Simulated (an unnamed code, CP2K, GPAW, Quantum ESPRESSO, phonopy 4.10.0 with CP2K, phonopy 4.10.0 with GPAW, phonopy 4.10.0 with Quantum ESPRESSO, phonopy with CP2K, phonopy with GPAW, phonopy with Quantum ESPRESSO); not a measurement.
**NaCa (Pm-3m): modes at Γ in several programs**

Is this structure of NaCa (Pm-3m) stable at the zone centre, and do the programs agree?

Method: DFT LDA, scalar-relativistic, plane waves, JTH PAW pseudopotentials (first level), in Quantum ESPRESSO 7.5.

Report form: the programs' logs are mostly left out.

The structure was built from a prototype and need not be the compound's stable phase.

## (1) Set-up

The structure is cubic, space group Pm-3m (No. 221). Conventional cell: a = 4.218 Å, b = 4.218 Å, c = 4.218 Å, α = 90.00°, β = 90.00°, γ = 90.00°. Nearest to Ca lie 8 Na at 3.65 Å. Nearest to Na lie 8 Ca at 3.65 Å. Farther neighbours are not listed.

Structure file:

```cif
data_structure
_symmetry_space_group_name_H-M 'Pm-3m'
_symmetry_Int_Tables_number 221
_cell_length_a 4.2181
_cell_length_b 4.2181
_cell_length_c 4.2181
_cell_angle_alpha 90.000
_cell_angle_beta 90.000
_cell_angle_gamma 90.000
_cell_volume 75.05
loop_
_atom_site_label
_atom_site_type_symbol
_atom_site_symmetry_multiplicity
_atom_site_Wyckoff_symbol
_atom_site_fract_x
_atom_site_fract_y
_atom_site_fract_z
_atom_site_occupancy
Ca1 Ca 1 a 0.00000 0.00000 0.00000 1
Na1 Na 1 b 0.50000 0.50000 0.50000 1
```

## (2) A first look

A cheap run with smearing and empty bands tells whether the crystal has a gap, which sets the smearing width and the k meshes later on.

This step: DFT LDA, scalar-relativistic, plane waves, PAW; PAW set soft_1 (unnamed code).

Input file input.yaml:

```yaml
crystal:
  lattice:
    - [4.21810027, 0.0, 0.0]
    - [0.0, 4.21810027, 0.0]
    - [0.0, 0.0, 4.21810027]
  atoms:
    - { symbol: Ca, position: [0.0, 0.0, 0.0] }
    - { symbol: Na, position: [0.5, 0.5, 0.5] }
kpoints:
  mp_grid: { grid: [4, 4, 4] }
hamiltonian:
  xc: lda
  pseudopotentials: { kind: paw, paw: { folder: soft_1 }, xc_functional: pbe }
scf:
  occupations: { method: gaussian, width: 0.1 }
output:
  forces: true
  stress: true
  eigenvalues: true
```

Launch:

```bash
$ dft run input.yaml --threads 4 --pin off --max-ram 9216MiB --backend cpu --events-out ev --progress --plain --runs-dir out
```

Run time: 0.36 s. Hardware: 4 threads of Arm Neoverse V1, shared host; peak memory 0.28 GiB.

Numbers from this step:

* pressure: -1.041 GPa
* volume per atom: 37.53 Å³
* gap on the k-mesh: 0 eV

No gap opens on this mesh, so smearing is kept; the start stands at -1.0 GPa.

## (3) The level's own cell, Quantum ESPRESSO LDA

A level has its own equilibrium cell, which is sought here; levels that aren't relaxed below take the first one's cell. Plane waves with JTH PAW potentials: the basis doesn't move with the atoms and converges with the cutoff.

This step: DFT LDA, scalar-relativistic, plane waves, JTH PAW pseudopotentials (Quantum ESPRESSO 7.5).

Input file relax.py:

```python
import os
import numpy as np
from ase.io import read, write
from ase.calculators.espresso import Espresso, EspressoProfile
from ase.constraints import FixSymmetry
from ase.optimize import BFGS
from ase.filters import FrechetCellFilter

def calculator(label):
    return Espresso(profile=EspressoProfile(command='mpirun -n 4 pw.x -nk 4', pseudo_dir=os.path.abspath('pseudo')), directory=label,
                    pseudopotentials={'Ca': 'Ca.upf', 'Na': 'Na.upf'}, kpts=(10, 10, 10),
                    input_data=dict(ecutwfc=68.0, ecutrho=340.0, occupations='smearing', smearing='fd', degauss=0.00735, conv_thr=1e-10,
                                    mixing_beta=0.7, electron_maxstep=200, tprnfor=True, tstress=True, disk_io='none'))

atoms = read('POSCAR')
atoms.set_constraint(FixSymmetry(atoms, symprec=1e-3))
atoms.calc = calculator('relax')
opt = BFGS(FrechetCellFilter(atoms), trajectory='relax.traj')
if not opt.run(fmax=0.002, steps=80):
    raise RuntimeError('relaxation not converged')
print('cell', atoms.cell.cellpar().round(4), 'volume per atom', round(atoms.get_volume() / len(atoms), 4))
```

Input file POSCAR:

```
Ca Na
 1.0000000000000000
     4.2181002699999999    0.0000000000000000    0.0000000000000000
     0.0000000000000000    4.2181002699999999    0.0000000000000000
     0.0000000000000000    0.0000000000000000    4.2181002699999999
 Ca  Na 
   1   1
Direct
  0.0000000000000000  0.0000000000000000  0.0000000000000000
  0.5000000000000000  0.5000000000000000  0.5000000000000000
```

Launch:

```bash
$ python relax.py
```

The steps of the relaxation:

```
step  energy less that of the first step (eV)  volume (Å³)
   1                                   0.0000        75.05
   2                                  -0.0017        74.72
   3                                  -0.0123        70.12
   4                                  -0.0124        70.38
```

```
conventional cell, symmetrised  before  after  change
                         a (Å)   4.218  4.129  -2.1 %
                         b (Å)   4.218  4.129  -2.1 %
                         c (Å)   4.218  4.129  -2.1 %
              volume (Å³/atom)   37.53  35.19  -6.2 %
```

The relaxed structure:

```cif
data_structure
_symmetry_space_group_name_H-M 'P 1'
_symmetry_Int_Tables_number 1
_cell_length_a 4.1288
_cell_length_b 4.1288
_cell_length_c 4.1288
_cell_angle_alpha 90.000
_cell_angle_beta 90.000
_cell_angle_gamma 90.000
_cell_volume 70.38
loop_
_atom_site_label
_atom_site_type_symbol
_atom_site_fract_x
_atom_site_fract_y
_atom_site_fract_z
_atom_site_occupancy
Ca1 Ca 0.00000 0.00000 0.00000 1
Na2 Na 0.50000 0.50000 0.50000 1
```

Numbers from this step:

| Quantity | Value |
| --- | --- |
| volume per atom | 35.19 Å³ |

The cutoff is raised for this step, since the stress converges more slowly than the forces and a low one would shrink the cell.

## (4) Forces on displaced atoms, Quantum ESPRESSO LDA (own cell)

At the zone centre all cells move alike, so single atoms of the unit cell are moved, by 0.01 Å along the few directions that symmetry leaves unlike.

Input file forces.py:

```python
import os
import numpy as np
from ase.io import read, write
from ase.calculators.espresso import Espresso, EspressoProfile
from glob import glob

def calculator(label):
    return Espresso(profile=EspressoProfile(command='mpirun -n 4 pw.x -nk 4', pseudo_dir=os.path.abspath('pseudo')), directory=label,
                    pseudopotentials={'Ca': 'Ca.upf', 'Na': 'Na.upf'}, kpts=(10, 10, 10),
                    input_data=dict(ecutwfc=50.0, ecutrho=250.0, occupations='smearing', smearing='fd', degauss=0.00735, conv_thr=1e-10,
                                    mixing_beta=0.7, electron_maxstep=200, tprnfor=True, tstress=False, disk_io='none'))

forces = []
for name in sorted(glob('POSCAR-*')):
    atoms = read(name, format='vasp')
    atoms.calc = calculator(name.replace('POSCAR', 'disp'))
    forces.append(atoms.get_forces())
    print(name, 'energy', round(atoms.get_potential_energy(), 6), 'eV  largest force', round(float(abs(forces[-1]).max()), 5), 'eV/A', flush=True)
np.save('forces.npy', np.array(forces))
```

Input file POSCAR:

```
Ca Na
 1.0000000000000000
     4.1287809000000015    0.0000000000000000    0.0000000000000000
     0.0000000000000000    4.1287809000000015    0.0000000000000000
     0.0000000000000000    0.0000000000000000    4.1287809000000015
 Ca  Na 
   1   1
Direct
  0.0000000000000000  0.0000000000000000  0.0000000000000000
  0.5000000000000000  0.5000000000000000  0.5000000000000000
```

Input file displace.py:

```python
import phonopy
from phonopy.interface.calculator import read_crystal_structure, write_supercells_with_displacements

cell, info = read_crystal_structure('POSCAR', interface_mode='vasp')
ph = phonopy.Phonopy(cell, supercell_matrix=[1, 1, 1], primitive_matrix='P')
ph.generate_displacements(distance=0.01)
write_supercells_with_displacements('vasp', ph.supercell, ph.supercells_with_displacements)
ph.save('phonopy_disp.yaml')
print(len(ph.supercells_with_displacements), 'displaced supercells of', len(ph.supercell), 'atoms')
```

Launch:

```bash
$ python displace.py
$ python forces.py
```

The largest force component is 0.014 eV/Å. The forces are taken at 50 Ry, well under the cutoff of the relaxation, so they carry a larger basis error.

## (5) From forces to phonons, Quantum ESPRESSO LDA (own cell)

Forces over shifts give the constants, symmetry fills in the rest, and the drift of the forces is removed so that the acoustic modes vanish at Γ.

Input file phonons.py:

```python
import numpy as np
import phonopy

ph = phonopy.load('phonopy_disp.yaml', produce_fc=False, is_nac=False)
f = np.load('forces.npy')
ph.forces = f - f.mean(axis=1, keepdims=True)
ph.produce_force_constants()
ph.symmetrize_force_constants()
ph.run_qpoints([[0, 0, 0]])
print('THz', np.round(ph.qpoints.frequencies[0], 3))
ph.set_irreps([0, 0, 0], degeneracy_tolerance=0.05)
ph.show_irreps()
```

Launch:

```bash
$ python phonons.py
```

Worked out from the results:

```yaml
highest_optical_zone_centre_mode_no_lo_to_term: 159.1 cm⁻¹
lowest_optical_zone_centre_mode: 159.1 cm⁻¹
```

No LO-TO term; unit eigenvectors of the mass-weighted matrix. Modes at Γ, with each element's share of the kinetic energy:

```
mode  frequency (cm⁻¹)  symmetry  Ca %  Na %
   1               0.0       T1u    64    36
   2               0.0       T1u    64    36
   3               0.0       T1u    64    36
   4             159.1       T1u    36    64
   5             159.1       T1u    36    64
   6             159.1       T1u    36    64
```

Displacements in mode 5 (159.1 cm⁻¹), the largest set to 1:
```
Ca1 -0.57  0.00  0.00
Na2  1.00  0.00  0.00
```

The lowest optical mode at Γ lies at 159 cm⁻¹.

## (6) Displaced cells, GPAW LDA

Plane waves don't move with the atoms and converge with the cutoff; the PAW setups add fixed atomic parts.

This step: DFT LDA, scalar-relativistic, plane waves, GPAW PAW setups (GPAW 26.7.0).

Input file forces.py:

```python
import os
import numpy as np
from ase.io import read, write
from gpaw import GPAW, PW, FermiDirac
from glob import glob
from ase.parallel import parprint, world

def calculator(label):
    return GPAW(mode=PW(650), xc='LDA', kpts={'size': (10, 10, 10), 'gamma': True}, occupations=FermiDirac(0.1),
                convergence={'forces': 1e-4, 'density': 1e-7}, maxiter=200, txt=label + '.txt')

forces = []
for name in sorted(glob('POSCAR-*')):
    atoms = read(name, format='vasp')
    atoms.calc = calculator(name.replace('POSCAR', 'disp'))
    forces.append(atoms.get_forces())
    parprint(name, 'energy', round(atoms.get_potential_energy(), 6), 'eV  largest force', round(float(abs(forces[-1]).max()), 5), 'eV/A', flush=True)
if world.rank == 0:
    np.save('forces.npy', np.array(forces))
```

POSCAR is that of step 4.

displace.py is that of step 4.

Launch:

```bash
$ python displace.py
$ mpirun -n 4 gpaw python forces.py
```

Worked out from the results:

| Property | Result |
| --- | --- |
| net force left over, by displaced cell | 0, 0 eV/Å |

The largest force component is 0.014 eV/Å.

## (7) Force constants by phonopy, GPAW LDA

phonons.py is that of step 5.

Launch:

```bash
$ python phonons.py
```

Numbers from this step:

| Property | Result |
| --- | --- |
| highest optical zone-centre mode (no LO-TO term) | 159.2 cm⁻¹ |
| lowest optical zone-centre mode | 159.2 cm⁻¹ |

No LO-TO term; unit eigenvectors of the mass-weighted matrix. The modes at Γ (shares of kinetic energy by element, %):

```
mode  frequency (cm⁻¹)  symmetry  Ca %  Na %
   1               0.0       T1u    64    36
   2               0.0       T1u    64    36
   3               0.0       T1u    64    36
   4             159.2       T1u    36    64
   5             159.2       T1u    36    64
   6             159.2       T1u    36    64
```

The highest optical mode goes from 159.1 cm⁻¹ in the first level to 159.2 cm⁻¹ in the same cell.

## (8) Side by side: Quantum ESPRESSO LDA JTH PAW 50 (own cell) and GPAW LDA 650

Modes are matched by rank at each shared wavevector, so modes of unlike symmetry can be paired where their order differs.

Worked out from the results:

```
root-mean-square difference : 0.14 cm⁻¹
largest difference          : 0.14 cm⁻¹
```

Mode numbers are those of the first run; the acoustic modes at Γ are left out. Frequencies side by side, by row:

```
q (reciprocal lattice)  mode  Quantum ESPRESSO LDA JTH PAW 50 (own cell) (cm⁻¹)  GPAW LDA 650 (cm⁻¹)
                 0 0 0     4                                              159.1                159.2
                 0 0 0     5                                              159.1                159.2
                 0 0 0     6                                              159.1                159.2
```

The largest difference on the solved modes is 0.14 cm⁻¹, 0.088 % of the first level's highest frequency.

## (9) Forces on displaced atoms, CP2K GFN1-xTB

Extended tight binding keeps a minimal basis and fitted matrix elements, to save cost against DFT; its parameters were fitted to molecules.

This step: GFN1-xTB tight binding, periodic (CP2K 2026.2).

Input file forces.py:

```python
import os
import numpy as np
from ase.io import read, write
from ase.calculators.cp2k import CP2K
from glob import glob

INP = '''&FORCE_EVAL
 &DFT
  &QS
   METHOD xTB
   EPS_DEFAULT 1E-12
   &XTB
    GFN_TYPE 1
    DO_EWALD T
    CHECK_ATOMIC_CHARGES F
   &END
  &END
  &POISSON
   &EWALD
    EWALD_TYPE SPME
    ALPHA 1.0
    GMAX 75
   &END
  &END
  &KPOINTS
   SCHEME MONKHORST-PACK 10 10 10
   GAMMA_CENTERED T
  &END
  &SCF
   EPS_SCF 1E-6
   SCF_GUESS ATOMIC
   ADDED_MOS 8
   &DIAGONALIZATION
   &END
   &MIXING
    METHOD BROYDEN_MIXING
    ALPHA 0.2
    NBUFFER 10
   &END
   &SMEAR
    METHOD FERMI_DIRAC
    ELECTRONIC_TEMPERATURE 1160
   &END
  &END
 &END
&END'''

def calculator(label):
    return CP2K(command='mpirun -n 4 cp2k.psmp -s', label=label, xc=None, basis_set=None, basis_set_file=None, potential_file=None,
                pseudo_potential=None, cutoff=None, max_scf=200, poisson_solver=None, stress_tensor=False, print_level='MEDIUM', inp=INP)

forces = []
for name in sorted(glob('POSCAR-*')):
    atoms = read(name, format='vasp')
    atoms.calc = calculator(name.replace('POSCAR', 'disp'))
    forces.append(atoms.get_forces())
    print(name, 'energy', round(atoms.get_potential_energy(), 6), 'eV  largest force', round(float(abs(forces[-1]).max()), 5), 'eV/A', flush=True)
    atoms.calc.close()
np.save('forces.npy', np.array(forces))
```

POSCAR is that of step 6.

displace.py, as its differences from that of step 6:

```diff
@@ -5,3 +5,3 @@
 ph = phonopy.Phonopy(cell, supercell_matrix=[1, 1, 1], primitive_matrix='P')
-ph.generate_displacements(distance=0.01)
+ph.generate_displacements(distance=0.03)
 write_supercells_with_displacements('vasp', ph.supercell, ph.supercells_with_displacements)
```

Launch:

```bash
$ python displace.py
$ python forces.py
```

The largest force component is 0.0051 eV/Å.

## (10) From forces to phonons, CP2K GFN1-xTB

phonons.py is that of step 7.

Launch:

```bash
$ python phonons.py
```

Numbers from this step:

```yaml
highest_optical_zone_centre_mode_no_lo_to_term: 56.11 cm⁻¹
lowest_optical_zone_centre_mode: 56.11 cm⁻¹
```

No LO-TO term; unit eigenvectors of the mass-weighted matrix. The modes at Γ (shares of kinetic energy by element, %):

```
mode  frequency (cm⁻¹)  symmetry  Ca %  Na %
   1               0.0       T1u    64    36
   2               0.0       T1u    64    36
   3               0.0       T1u    64    36
   4              56.1       T1u    36    64
   5              56.1       T1u    36    64
   6              56.1       T1u    36    64
```

The highest optical mode goes from 159 cm⁻¹ in the first level to 56 cm⁻¹ in the same cell, which was relaxed with LDA and not with GFN1-xTB.

## (11) Side by side: Quantum ESPRESSO LDA JTH PAW 50 (own cell) and CP2K GFN1-xTB

Worked out from the results:

```yaml
root_mean_square_difference: 102.9 cm⁻¹
largest_difference: 102.9 cm⁻¹
```

Optical modes, paired by symmetry label. Frequencies side by side, by row:

```
q (reciprocal lattice)  mode  Quantum ESPRESSO LDA JTH PAW 50 (own cell) (cm⁻¹)  CP2K GFN1-xTB (cm⁻¹)
                 0 0 0     4                                              159.1                 56.11
                 0 0 0     5                                              159.1                 56.11
                 0 0 0     6                                              159.1                 56.11
```

The largest difference on the solved modes is 102.9 cm⁻¹, 65 % of the first level's highest frequency, on a mode that goes from 159 to 56 cm⁻¹.

## (12) All levels side by side

Results are set side by side.

Optical modes at the zone centre, no LO-TO term. Levels:

```
                                     level  volume (Å³/atom)  highest (cm⁻¹)  median (cm⁻¹)  lowest optical (cm⁻¹)  imaginary modes
Quantum ESPRESSO LDA JTH PAW 50 (own cell)             35.19           159.1          159.1                  159.1                0
                              GPAW LDA 650             35.19           159.2          159.2                  159.2                0
                             CP2K GFN1-xTB             35.19            56.1           56.1                   56.1                0
```

The highest mode spans 56.1 to 159.2 cm⁻¹ over the rows.

## (13) Summary of results

- space group after relaxation: Pm-3m
- highest and lowest optical mode, Quantum ESPRESSO LDA JTH PAW 50 (own cell): 159 and 159 cm⁻¹
- highest and lowest optical mode, GPAW LDA 650: 159 and 159 cm⁻¹
- highest and lowest optical mode, CP2K GFN1-xTB: 56 and 56 cm⁻¹
- highest optical zone-centre mode (no LO-TO term) (first level): 159.1 cm⁻¹

With Quantum ESPRESSO LDA the optical modes of NaCa at the zone centre lie at 159 cm⁻¹, so it is stable at Γ. In the first level's cell, GPAW LDA 650 misses Quantum ESPRESSO LDA JTH PAW 50 by 0.088 %, and CP2K GFN1-xTB, the farthest, misses it by 65 % of its highest frequency (root mean square). GPAW LDA 650 and CP2K GFN1-xTB stand 65 % apart by the same measure. Where modes are paired by rank, a crossing of modes can hide larger changes than these shares show. No row of the table has an imaginary mode at the zone centre; other wavevectors were not solved. Fitted and semiempirical models are trusted only near the systems that they were fitted to. These are harmonic frequencies at zero temperature: anharmonic shifts and linewidths and thermal expansion are left out. In a metal the frequencies hang on the k mesh and the smearing, most of all near Kohn anomalies. The runs are without spin polarisation, although the cell has an odd electron count or an open d or f shell, so a magnetic state was not tested. The unnamed code's run uses PAW files made for PBE under another functional. The structure is a hypothetical one, built on a prototype. The electrons are smeared by 0.0999611 and 0.1 eV in the forces, which acts like an electron temperature; in a metal or semimetal, modes can move by several per cent with it and with the k mesh.

[Host names and launcher messages were left out of these logs when they were recorded.]

[Logs are printed without paths, hosts, clocks, repeated set-up lines and the standing remarks that a program may print on its own settings, such as how far it seeks lower states.]

[Hosts, paths, dates, database ids (printed as entryN), source tags and the programs' standing remarks are cut or masked in the printed files.]
